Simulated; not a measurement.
# Y on Au(100): change of the work function, part 3 of 5

Wanted: Δφ(θ) for Y/Au(100), starting from the bridge site.

Plane-wave DFT, PBE, built-in PAW (the session's first sound run).

So far, work function, upper face (eV): step 2 (the clean slab) 5.09; step 3 (17 atoms, coverage 0.25 ML, cell 2x2) 3.13.

## (4) Adsorbate added, coverage 0.5 ML

System of this step: YAu8 (Y/Au(100)). The cell holds 18 atoms: 16 Au and 2 Y. Its edges and angles: a = 5.770 Å, b = 5.770 Å, c = 27.417 Å, α = 90.0°, β = 90.0°, γ = 90.0°. Vacuum lies along c.

Another coverage, to see how the dipoles act on each other as their distance changes.

The input, input.yaml:

```yaml
crystal:
  lattice:
    - [5.7699913344, 0.0, 0.0]
    - [0.0, 5.7699913344, 0.0]
    - [0.0, 0.0, 27.4168839064]
  atoms:
    - { symbol: Au, position: [0.25, 0.25, 0.3282648762] }
    - { symbol: Au, position: [0.0, 0.0, 0.4026715814] }
    - { symbol: Au, position: [0.25, 0.25, 0.4810527301] }
    - { symbol: Au, position: [0.0, 0.0, 0.5585125014] }
    - { symbol: Au, position: [0.25, 0.75, 0.3282648762] }
    - { symbol: Au, position: [0.0, 0.5, 0.4026715814] }
    - { symbol: Au, position: [0.25, 0.75, 0.4810527301] }
    - { symbol: Au, position: [0.0, 0.5, 0.5585125014] }
    - { symbol: Au, position: [0.75, 0.25, 0.3282648762] }
    - { symbol: Au, position: [0.5, 0.0, 0.4026715814] }
    - { symbol: Au, position: [0.75, 0.25, 0.4810527301] }
    - { symbol: Au, position: [0.5, 0.0, 0.5585125014] }
    - { symbol: Au, position: [0.75, 0.75, 0.3282648762] }
    - { symbol: Au, position: [0.5, 0.5, 0.4026715814] }
    - { symbol: Au, position: [0.75, 0.75, 0.4810527301] }
    - { symbol: Au, position: [0.5, 0.5, 0.5585125014] }
    - { symbol: "Y", position: [0.25, 0.0, 0.6717351238] }
    - { symbol: "Y", position: [0.75, 0.5, 0.6717351238] }
kpoints:
  mp_grid: { grid: [5, 5, 1] }
hamiltonian:
  xc: pbe
scf:
  occupations: { method: fermi_dirac, width: 0.1 }
  convergence: { dr2_threshold: 1.0e-08 }
efield:
  axis: 3
  dipole_correction: true
  ramp_position: 0.97
  ramp_width: 0.06
relax:
  f_tol: 0.02
  max_steps: 60
  constraints: [{ sites: [0, 1, 4, 5, 8, 9, 12, 13] }]
output:
  bader: true
  dos: { projected: true, e_range: [-8, 4] }
  write_potential: true
  write_density: true
  volumetric_format: npy
```

On the command line:

```bash
dft run input.yaml --threads 4 --pin off --max-ram 12288MiB --backend cpu --events-out ev --progress --plain --runs-dir out
```

Numbers of over 12 decimals in the logs are rounded to 6 here.

What it wrote:

```text
[...]
Crystal: 18 atoms, lattice volume = 912.785 Å³
Basis set: ecut = 420 eV, 17959 PW (Γ), exchange–correlation on 80×80×384 points (8 copies of the dense FFT grid, shifted against one another)
Bands: 196, of which v1, the nominal top of the filled ones, is band 163 counted from 1 (162 counted from 0)
Symmetry: 8 space group operations
[...]
k-points: 9 of 25
[...]
SCF iter   1: F=—  HF=-218081.527316 eV  |F-HF|=—  |Δ(HF+E_count)|=         —  Δρ=2.70e-3  dr2=1.03e0  ethr=1.77e-3  p=0.220 e·Å  D=4.36e-2 V/Å  ΔV_dip=-1.19 eV  dr2_dipole=3.79e-1  V_vac-E_F(+/−)=3.42/4.61 eV  ⟨swp⟩=6.4  Hψ=6847  notcnv=0  defer=37
[...]
SCF iter  10: F=-218081.495371 eV  HF=-218081.495371 eV  |F-HF|=7.25e-9  |Δ(HF+E_count)|=   4.41e-8  Δρ=6.59e-7  dr2=6.70e-9  ethr=3.07e-12  p=0.342 e·Å  D=6.79e-2 V/Å  ΔV_dip=-1.86 eV  dr2_dipole=3.17e-11  V_vac-E_F(+/−)=3.23/5.09 eV  ⟨swp⟩=16.1  Hψ=13109  notcnv=0
SCF 1 converged in 10 iterations: F = -218081.495371 eV  dr2 = 6.70e-9
[...]
relax step   1: F+E_penalty+E_count = -218081.49537122 eV  Δ(F+E_penalty+E_count) = +0.000e0 eV  max|allowed force component| = 1.495e0 eV/Å  Δτ_max = 0.0000 Å  (10 SCF iters, accepted)
[...]
SCF iter  11: F=-218082.361732 eV  HF=-218082.361732 eV  |F-HF|=4.95e-9  |Δ(HF+E_count)|=   3.23e-8  Δρ=3.65e-7  dr2=1.99e-9  ethr=3.07e-12  p=0.333 e·Å  D=6.59e-2 V/Å  ΔV_dip=-1.81 eV  dr2_dipole=3.63e-12  V_vac-E_F(+/−)=3.29/5.10 eV  ⟨swp⟩=9.2  Hψ=11126  notcnv=0
SCF 2 converged in 11 iterations: F = -218082.361732 eV  dr2 = 1.99e-9
relax step   2: F+E_penalty+E_count = -218082.36173215 eV  Δ(F+E_penalty+E_count) = -8.664e-1 eV  max|allowed force component| = 1.490e0 eV/Å  Δτ_max = 0.1949 Å  (11 SCF iters, accepted)
SCF iter   1: F=—  HF=-218083.043968 eV  |F-HF|=—  |Δ(HF+E_count)|=         —  Δρ=3.72e-3  dr2=1.65e-1  ethr=4.32e-4  p=0.333 e·Å  D=6.59e-2 V/Å  ΔV_dip=-1.81 eV  dr2_dipole=1.63e-2  V_vac-E_F(+/−)=3.28/5.09 eV  ⟨swp⟩=5.4  Hψ=4345  notcnv=0  defer=77
[...]
SCF iter  11: F=-218083.023528 eV  HF=-218083.023528 eV  |F-HF|=4.57e-9  |Δ(HF+E_count)|=   5.98e-8  Δρ=4.86e-7  dr2=3.85e-9  ethr=3.07e-12  p=0.325 e·Å  D=6.44e-2 V/Å  ΔV_dip=-1.77 eV  dr2_dipole=2.77e-11  V_vac-E_F(+/−)=3.33/5.10 eV  ⟨swp⟩=15.0  Hψ=12282  notcnv=0
SCF 3 converged in 11 iterations: F = -218083.023528 eV  dr2 = 3.85e-9
relax step   3: F+E_penalty+E_count = -218083.02352761 eV  Δ(F+E_penalty+E_count) = -6.618e-1 eV  max|allowed force component| = 1.028e0 eV/Å  Δτ_max = 0.1933 Å  (11 SCF iters, accepted)
[...]
relax step   4: F+E_penalty+E_count = -218083.28581477 eV  Δ(F+E_penalty+E_count) = -2.623e-1 eV  max|allowed force component| = 2.913e-1 eV/Å  Δτ_max = 0.1949 Å  (12 SCF iters, accepted)
[...]
relax step   5: F+E_penalty+E_count = -218083.32901839 eV  Δ(F+E_penalty+E_count) = -4.320e-2 eV  max|allowed force component| = 1.098e-1 eV/Å  Δτ_max = 0.1321 Å  (11 SCF iters, accepted)
[...]
relax step   6: F+E_penalty+E_count = -218083.33429200 eV  Δ(F+E_penalty+E_count) = -5.274e-3 eV  max|allowed force component| = 3.803e-2 eV/Å  Δτ_max = 0.0235 Å  (9 SCF iters, accepted)
SCF iter   1: F=—  HF=-218083.335132 eV  |F-HF|=—  |Δ(HF+E_count)|=         —  Δρ=3.23e-4  dr2=1.15e-3  ethr=3.04e-6  p=0.316 e·Å  D=6.27e-2 V/Å  ΔV_dip=-1.72 eV  dr2_dipole=1.42e-5  V_vac-E_F(+/−)=3.37/5.09 eV  ⟨swp⟩=2.9  Hψ=3268  notcnv=0  defer=85
[...]
SCF iter   7: F=-218083.334945 eV  HF=-218083.334945 eV  |F-HF|=9.90e-10  |Δ(HF+E_count)|=   8.12e-8  Δρ=6.41e-7  dr2=8.72e-9  ethr=3.07e-12  p=0.316 e·Å  D=6.27e-2 V/Å  ΔV_dip=-1.72 eV  dr2_dipole=1.67e-9  V_vac-E_F(+/−)=3.37/5.09 eV  ⟨swp⟩=13.0  Hψ=12589  notcnv=0
SCF 7 converged in 7 iterations: F = -218083.334945 eV  dr2 = 8.72e-9
relax step   7: F+E_penalty+E_count = -218083.33494452 eV  Δ(F+E_penalty+E_count) = -6.525e-4 eV  max|allowed force component| = 5.766e-4 eV/Å  Δτ_max = 0.0090 Å  (7 SCF iters, accepted)
[...]
SCF converged after 7 iterations
Free energy (F): -218083.334945 eV
[...]
Internal energy: -218082.995142 eV  (E = F + TS)
E sigma→0 (E₀):  -218083.165043 eV
Entropy (-TS):   -0.339802 eV (-18.878 meV/atom)
Fermi energy:    4.276674 eV
Dipole field:    D = 0.062734 V/Å  (p = 0.316455 e·Å, saw-weighted, corrected)
Work function:   Φ+ = 3.3682 eV   Φ− = 5.0882 eV
[...]
--- Forces (eV/Å), atoms counted from 1 ---
  atom   1  Au    -0.00000000     0.01490211    -0.31744611
  atom   2  Au    -0.04353880     0.00000000     0.31663433
  atom   3  Au     0.00000000    -0.00014462     0.00057665
  atom   4  Au     0.00034259    -0.00000000     0.00028824
  atom   5  Au    -0.00000000    -0.01490211    -0.31744611
  atom   6  Au     0.04353880    -0.00000000     0.31663433
  atom   7  Au     0.00000000     0.00014462     0.00057665
  atom   8  Au    -0.00034259     0.00000000     0.00028824
  atom   9  Au    -0.00000000    -0.01490211    -0.31744611
  atom  10  Au     0.04353880    -0.00000000     0.31663433
  atom  11  Au     0.00000000     0.00014462     0.00057665
  atom  12  Au    -0.00034259     0.00000000     0.00028824
  atom  13  Au    -0.00000000     0.01490211    -0.31744611
  atom  14  Au    -0.04353880     0.00000000     0.31663433
  atom  15  Au     0.00000000    -0.00014462     0.00057665
  atom  16  Au     0.00034259    -0.00000000     0.00028824
  atom  17  Y     -0.00000000    -0.00000000    -0.00008711
  atom  18  Y     -0.00000000    -0.00000000    -0.00008711
  max |Σ_I F_I| component: 3.82e-5 eV/Å
--- Band table (eV; the first three rows and the last of 9) ---
  k-point 0: bands = [... 159 lower, 3.8821, 3.9271, 4.1808, 4.1981, 4.2719, 4.3626, 4.3920, 4.4625, ... 29 higher]
  k-point 1: bands = [... 159 lower, 3.9429, 4.1567, 4.1694, 4.4284, 4.4410, 4.5462, 4.6100, 4.8562, ... 29 higher]
  k-point 2: bands = [... 159 lower, 4.1132, 4.3907, 4.4556, 4.5187, 4.7060, 4.8178, 5.0096, 5.0919, ... 29 higher]
  k-point 8: bands = [... 159 lower, 2.9434, 3.0148, 3.6058, 3.6819, 3.9460, 4.4709, 4.4930, 4.5680, ... 29 higher]
--- Relaxed structure (7 steps of the walk, 7 accepted, 0 SCFs on fresh bases) ---
  F+E_penalty+E_count = -218083.33494452 eV   max|allowed force component| = 5.766e-4 eV/Å
  atoms:
    - { symbol: Au, position: [0.25, 0.25, 0.3282648762] }
    - { symbol: Au, position: [0.0, 0.0, 0.402672] }
    - { symbol: Au, position: [0.25, 0.248524, 0.480849] }
    - { symbol: Au, position: [-0.00906943, 0, 0.562293] }
    - { symbol: Au, position: [0.25, 0.75, 0.3282648762] }
    - { symbol: Au, position: [0.0, 0.5, 0.402672] }
    - { symbol: Au, position: [0.25, 0.751476, 0.480849] }
    - { symbol: Au, position: [0.00906943, 0.5, 0.562293] }
    - { symbol: Au, position: [0.75, 0.25, 0.3282648762] }
    - { symbol: Au, position: [0.5, 0.0, 0.402672] }
    - { symbol: Au, position: [0.75, 0.251476, 0.480849] }
    - { symbol: Au, position: [0.509069, 0, 0.562293] }
    - { symbol: Au, position: [0.75, 0.75, 0.3282648762] }
    - { symbol: Au, position: [0.5, 0.5, 0.402672] }
    - { symbol: Au, position: [0.75, 0.748524, 0.480849] }
    - { symbol: Au, position: [0.490931, 0.5, 0.562293] }
    - { symbol: Y, position: [0.25, 0, 0.646163] }
    - { symbol: Y, position: [0.75, 0.5, 0.646163] }
--- Bader charges: 18 sites ---
  site symbol  charge [e]  shift [e]
     0     Au     -0.0357     0.0000
     1     Au      0.0409     0.0000
     2     Au     -0.0234     0.0000
     3     Au     -0.4402     0.0000
     4     Au     -0.0357     0.0000
     5     Au      0.0409     0.0000
     6     Au     -0.0234     0.0000
     7     Au     -0.4402     0.0000
     8     Au     -0.0357     0.0000
     9     Au      0.0409     0.0000
    10     Au     -0.0234     0.0000
    11     Au     -0.4402     0.0000
    12     Au     -0.0357     0.0000
    13     Au      0.0409     0.0000
    14     Au     -0.0234     0.0000
    15     Au     -0.4402     0.0000
    16      Y      0.9169     0.0000
    17      Y      0.9169     0.0000
  estimated error of the sums over rays = 3.7e-4 e
```

Wall time 7.9 min (4 threads of Arm Neoverse V1, shared host); peak memory 4.2 GiB; 31 min of CPU time.

Relaxation path:

```csv
step,energy less that of the first step (eV),largest force component (eV/Å)
1,0.0000,1.4952
2,-0.8664,1.4896
3,-1.5282,1.0285
4,-1.7904,0.2913
5,-1.8336,0.1098
6,-1.8389,0.0380
7,-1.8396,0.0006
```

The run keeps the 8 symmetry operations that it works with, so distortions that break them were not tested.

The atoms that moved most (Å):

```csv
atom,dx,dy,dz,length
Y18,0.000,0.000,-0.701,0.701
Y17,0.000,0.000,-0.701,0.701
Au4,-0.052,0.000,0.104,0.116
Au8,0.052,0.000,0.104,0.116
Au16,-0.052,0.000,0.104,0.116
Au12,0.052,0.000,0.104,0.116
Au7,0.000,0.009,-0.006,0.010
Au15,0.000,-0.009,-0.006,0.010
```

Numbers from this step:

| Item | Value |
| --- | --- |
| energy at zero smearing | -218083.1650 eV |
| work function, upper face | 3.368 eV |
| work function, lower face | 5.088 eV |
| dipole along the normal | 0.3165 e·Å |
| step between the vacuum levels | -1.720 eV |

Running mean over 2.04 Å of the planar mean; the ramp of the sawtooth is left out. Electron's electrostatic potential energy less the Fermi level against z:

```csv
z (Å),electron's electrostatic potential energy less the Fermi level (eV)
3.5,5.09
4.0,5.09
4.5,5.09
5.0,5.09
5.5,5.08
6.0,5.05
6.5,4.93
7.0,4.44
7.5,2.28
8.0,-1.96
8.5,-6.07
9.0,-7.96
9.5,-8.37
10.0,-8.51
10.5,-8.59
11.0,-8.56
11.5,-8.13
12.0,-7.74
12.5,-7.86
13.0,-8.31
13.5,-8.03
14.0,-7.18
14.5,-7.12
15.0,-7.90
15.5,-8.30
16.0,-7.14
16.5,-5.34
17.0,-4.51
17.5,-5.05
18.0,-5.04
18.5,-3.27
19.0,-0.520
19.5,1.64
20.0,2.65
20.5,3.07
21.0,3.25
21.5,3.32
22.0,3.35
22.5,3.36
23.0,3.37
23.5,3.37
24.0,3.37
```

The density of states has structure finer than the step of the table below, so its rows give means over 0.25 eV, whole bins alone (the curve runs from -8 to 1.98 eV). Peaks (eV: height): -5.290: 55.9, -4.990: 58.2, -4.540: 59.2, -4.180: 67.7, -4.060: 70.3, -3.190: 65.4, -2.920: 51.2.

Density of states against energy, zero at the Fermi level; means over each step:

```csv
energy (eV),density of states (states/eV a cell)
-7.75,1.08
-7.50,2.61
-7.25,3.77
-7.00,3.44
-6.75,10.0
-6.50,11.0
-6.25,19.5
-6.00,33.2
-5.75,31.9
-5.50,22.6
-5.25,35.1
-5.00,35.5
-4.75,28.2
-4.50,36.3
-4.25,47.9
-4.00,40.2
-3.75,34.6
-3.50,36.2
-3.25,40.8
-3.00,41.6
-2.75,37.0
-2.50,36.0
-2.25,33.8
-2.00,32.9
-1.75,17.2
-1.50,8.18
-1.25,7.98
-1.00,5.41
-0.75,5.67
-0.50,5.98
-0.25,10.3
0.00,8.99
0.25,11.8
0.50,12.1
0.75,9.59
1.00,5.34
1.25,14.3
1.50,10.5
1.75,15.2
```

Projected DOS per atom over height of the atomic layer and energy from the Fermi level. Layers: Au4 Au4 Au4 Au4 Y2 from below.

Ten even steps from '_' (0.01 states/eV) to '@' (3.32 states/eV), each cell a mean:
```
________@@
________@@
________++
__..____@@
______..++
________--
________..
::....__..
**++==..__
@@##++::__
@@++%%==__
%%--%%**..
##==++@@..
%%####@@__
==****%%__
==++++@@__
--++==**__
==%%**++__
..----::__
__......__
__________
__________
```
Columns: height of the atomic layer (Å) from 9 to 17.7 (not evenly spaced); rows upwards: energy from the Fermi level (eV) from -7.96 to 1.95.

The relaxation took 7 steps and lowered the energy by 1.8 eV; the largest force on the free atoms ends at 5.8e-4 eV/Å.

The covered face has 3.37 eV, -1.72 eV against the clean one; the bare back face has moved by +0.04 eV, a measure of how thin the slab is.

## (5) Work function against coverage

This step: plane-wave DFT, PBE, built-in PAW; work function against coverage.

The runs are now put side by side.

Numbers from this step:

```
work function of the clean face     : 5.091 eV
largest change of the work function : -1.965 eV
```

The work function of the covered face by coverage:

```csv
coverage (adsorbates/nm²),work function of the covered face (eV)
0.00,5.09
3.00,3.13
6.01,3.37
```

The dipole per adsorbate comes from the change of the cell's dipole. Coverage, by row:

```csv
coverage (1/nm²),coverage (ML),work function (eV),change (eV),"dipole per adsorbate, positive end outwards (debye)",mean height of the added atoms over the highest substrate atom (Å)
3.004,0.25,3.126,-1.965,1.775,0.3898
6.007,0.5,3.368,-1.722,0.78,2.299
```

## (6) The slab at 0.25 ML, atoms frozen

This step: plane-wave DFT, PBE, built-in PAW.

System of this step: YAu16 (Y/Au(100)). The cell holds 17 atoms: 16 Au and 1 Y. Cell: a = 5.770 Å, b = 5.770 Å, c = 27.417 Å, α = 90.0°, β = 90.0°, γ = 90.0°. Vacuum lies along c.

To see where the charge goes, the covered slab, the bare substrate and the adsorbate layer are each run at the same frozen positions and on the same grid.

The input, input.yaml:

```yaml
crystal:
  lattice:
    - [5.7699913344, 0.0, 0.0]
    - [0.0, 5.7699913344, 0.0]
    - [0.0, 0.0, 27.4168839064]
  atoms:
    - { symbol: Au, position: [0.25, 0.25, 0.3282648762] }
    - { symbol: Au, position: [0.0, 0.0, 0.4026715814] }
    - { symbol: Au, position: [0.25, 0.2566805356, 0.4822566956] }
    - { symbol: Au, position: [-0.0116267794, 0.0, 0.5552225768] }
    - { symbol: Au, position: [0.25, 0.75, 0.3282648762] }
    - { symbol: Au, position: [0.0, 0.5, 0.4026715814] }
    - { symbol: Au, position: [0.25, 0.7433194644, 0.4822566956] }
    - { symbol: Au, position: [0.0023376402, 0.5, 0.623532396] }
    - { symbol: Au, position: [0.75, 0.25, 0.3282648762] }
    - { symbol: Au, position: [0.5, 0.0, 0.4026715814] }
    - { symbol: Au, position: [0.75, 0.258023021, 0.4801759712] }
    - { symbol: Au, position: [0.5116267794, 0.0, 0.5552225768] }
    - { symbol: Au, position: [0.75, 0.75, 0.3282648762] }
    - { symbol: Au, position: [0.5, 0.5, 0.4026715814] }
    - { symbol: Au, position: [0.75, 0.741976979, 0.4801759712] }
    - { symbol: Au, position: [0.4976623598, 0.5, 0.623532396] }
    - { symbol: "Y", position: [0.25, 0.0, 0.6377509955] }
kpoints:
  mp_grid: { grid: [5, 5, 1] }
hamiltonian:
  xc: pbe
scf:
  occupations: { method: fermi_dirac, width: 0.1 }
  convergence: { dr2_threshold: 1.0e-08 }
efield:
  axis: 3
  dipole_correction: true
  ramp_position: 0.97
  ramp_width: 0.06
output:
  write_potential: true
  write_density: true
  volumetric_format: npy
```

What it wrote:

```text
[...]
Crystal: 17 atoms, lattice volume = 912.785 Å³
Basis set: ecut = 420 eV, 17959 PW (Γ)
Bands: 189, of which v1, the nominal top of the filled ones, is band 158 counted from 1 (157 counted from 0)
Symmetry: 4 space group operations
[...]
k-points: 9 of 25
[...]
SCF iter   1: F=—  HF=-214234.782672 eV  |F-HF|=—  |Δ(HF+E_count)|=         —  Δρ=2.70e-3  dr2=6.26e-1  ethr=1.77e-3  p=0.250 e·Å  D=4.95e-2 V/Å  ΔV_dip=-1.36 eV  dr2_dipole=6.75e-3  V_vac-E_F(+/−)=3.37/4.72 eV  ⟨swp⟩=7.0  Hψ=6728  notcnv=0  defer=75
[...]
SCF iter   9: F=-214234.762824 eV  HF=-214234.762824 eV  |F-HF|=5.24e-9  |Δ(HF+E_count)|=   5.18e-8  Δρ=8.01e-7  dr2=8.89e-9  ethr=3.17e-12  p=0.361 e·Å  D=7.17e-2 V/Å  ΔV_dip=-1.96 eV  dr2_dipole=1.35e-12  V_vac-E_F(+/−)=3.13/5.09 eV  ⟨swp⟩=18.7  Hψ=7233  notcnv=0
SCF 1 converged in 9 iterations: F = -214234.762824 eV  dr2 = 8.89e-9
[...]
SCF converged after 9 iterations
Free energy (F): -214234.762824 eV
[...]
Internal energy: -214234.556941 eV  (E = F + TS)
E sigma→0 (E₀):  -214234.659883 eV
Entropy (-TS):   -0.205883 eV (-12.111 meV/atom)
Fermi energy:    3.720016 eV
Dipole field:    D = 0.071661 V/Å  (p = 0.361485 e·Å, saw-weighted, corrected)
Work function:   Φ+ = 3.1256 eV   Φ− = 5.0903 eV
[...]
--- Band table (eV; the first three rows and the last of 9) ---
  k-point 0: bands = [... 154 lower, 3.6196, 3.6668, 3.6697, 3.8697, 3.9033, 3.9118, 4.2703, 4.5269, ... 27 higher]
  k-point 1: bands = [... 154 lower, 3.2658, 3.8288, 3.9021, 4.0122, 4.2179, 4.3129, 4.6458, 4.8674, ... 27 higher]
  k-point 2: bands = [... 154 lower, 3.1591, 4.0482, 4.1156, 4.2509, 4.5464, 4.5845, 4.8711, 4.9553, ... 27 higher]
  k-point 8: bands = [... 154 lower, 2.0036, 2.4175, 2.5046, 3.0422, 3.1883, 3.8554, 4.2957, 4.9410, ... 27 higher]
```

The job ended after 75 s (4 threads; peak memory 3.9 GiB; 4.9 min of CPU time).

Numbers from this step:

```yaml
energy_at_zero_smearing: -214234.6599 eV
work_function_upper_face: 3.126 eV
work_function_lower_face: 5.090 eV
dipole_along_the_normal: 0.3615 e·Å
step_between_the_vacuum_levels: -1.965 eV
```

The work function of the upper face is 3.13 eV.

## (7) The substrate of the 0.25 ML cell alone

System of this step: Y/Au(100), substrate alone, atoms held. The cell holds 16 atoms: 16 Au. Cell: a = 5.770 Å, b = 5.770 Å, c = 27.417 Å, α = 90.0°, β = 90.0°, γ = 90.0°. Vacuum lies along c.

The second part, atoms unmoved.

Edit input.yaml of step 6 so:

```diff
@@ -22,3 +22,2 @@
     - { symbol: Au, position: [0.4976623598, 0.5, 0.623532396] }
-    - { symbol: "Y", position: [0.25, 0.0, 0.6377509955] }
 kpoints:
```

What it wrote:

```text
[...]
Crystal: 16 atoms, lattice volume = 912.785 Å³
Basis set: ecut = 420 eV, 17959 PW (Γ)
Bands: 183, of which v1, the nominal top of the filled ones, is band 152 counted from 1 (151 counted from 0)
Symmetry: 4 space group operations
[...]
k-points: 9 of 25
[...]
SCF iter   1: F=—  HF=-210383.505586 eV  |F-HF|=—  |Δ(HF+E_count)|=         —  Δρ=2.51e-3  dr2=8.50e-1  ethr=1.77e-3  p=-0.114 e·Å  D=-2.27e-2 V/Å  ΔV_dip=0.62 eV  dr2_dipole=8.17e-2  V_vac-E_F(+/−)=5.40/4.78 eV  ⟨swp⟩=7.6  Hψ=6778  notcnv=0  defer=89
[...]
SCF iter   9: F=-210383.479440 eV  HF=-210383.479440 eV  |F-HF|=7.80e-9  |Δ(HF+E_count)|=   6.38e-8  Δρ=5.25e-7  dr2=2.96e-9  ethr=3.29e-12  p=-0.132 e·Å  D=-2.62e-2 V/Å  ΔV_dip=0.72 eV  dr2_dipole=3.04e-10  V_vac-E_F(+/−)=5.78/5.07 eV  ⟨swp⟩=20.4  Hψ=7393  notcnv=0
SCF 1 converged in 9 iterations: F = -210383.479440 eV  dr2 = 2.96e-9
[...]
SCF converged after 9 iterations
Free energy (F): -210383.479440 eV
[...]
Internal energy: -210383.332807 eV  (E = F + TS)
E sigma→0 (E₀):  -210383.406124 eV
Entropy (-TS):   -0.146632 eV (-9.165 meV/atom)
Fermi energy:    2.231585 eV
Dipole field:    D = -0.026176 V/Å  (p = -0.132042 e·Å, saw-weighted, corrected)
Work function:   Φ+ = 5.7834 eV   Φ− = 5.0658 eV
[...]
--- Band table (eV; the first three rows and the last of 9) ---
  k-point 0: bands = [... 148 lower, 2.0849, 2.2138, 2.2192, 2.3728, 2.4063, 2.4465, 3.0515, 3.4071, ... 27 higher]
  k-point 1: bands = [... 148 lower, 1.2862, 1.6366, 2.4725, 2.5268, 2.7785, 2.9844, 3.5614, 3.7077, ... 27 higher]
  k-point 2: bands = [... 148 lower, 1.2459, 1.5556, 2.5460, 2.9497, 2.9514, 3.4064, 3.4869, 3.5509, ... 27 higher]
  k-point 8: bands = [... 148 lower, 0.7293, 1.0261, 1.1251, 1.4712, 1.8183, 2.1349, 2.3179, 3.0574, ... 27 higher]
```

The job ended after 71 s (4 threads; peak memory 3.7 GiB).

Numbers from this step:

```yaml
energy_at_zero_smearing: -210383.4061 eV
work_function_upper_face: 5.783 eV
work_function_lower_face: 5.066 eV
dipole_along_the_normal: -0.1320 e·Å
step_between_the_vacuum_levels: 0.7176 eV
```

The work function of the upper face is 5.78 eV.

(Continued in part 4 of 5.)

[Logs are printed without paths, hosts, clocks, repeated set-up lines and the standing remarks that a program may print on its own settings, such as how far it seeks lower states.]

[Hosts, paths, dates, database ids (printed as entryN), source tags and the programs' standing remarks are cut or masked in the printed files.]

[Maps of the electrostatic potential energy from the program leave out the sawtooth potential of an applied field or a dipole correction, so their vacuum need not be flat; planar profiles and work functions include it.]

[The density of states shown here was stored with 400 of the rows of the run's finer table, so its peaks can read low, often by over a quarter, or be missed, and its means over a window can be off by a tenth or more.]
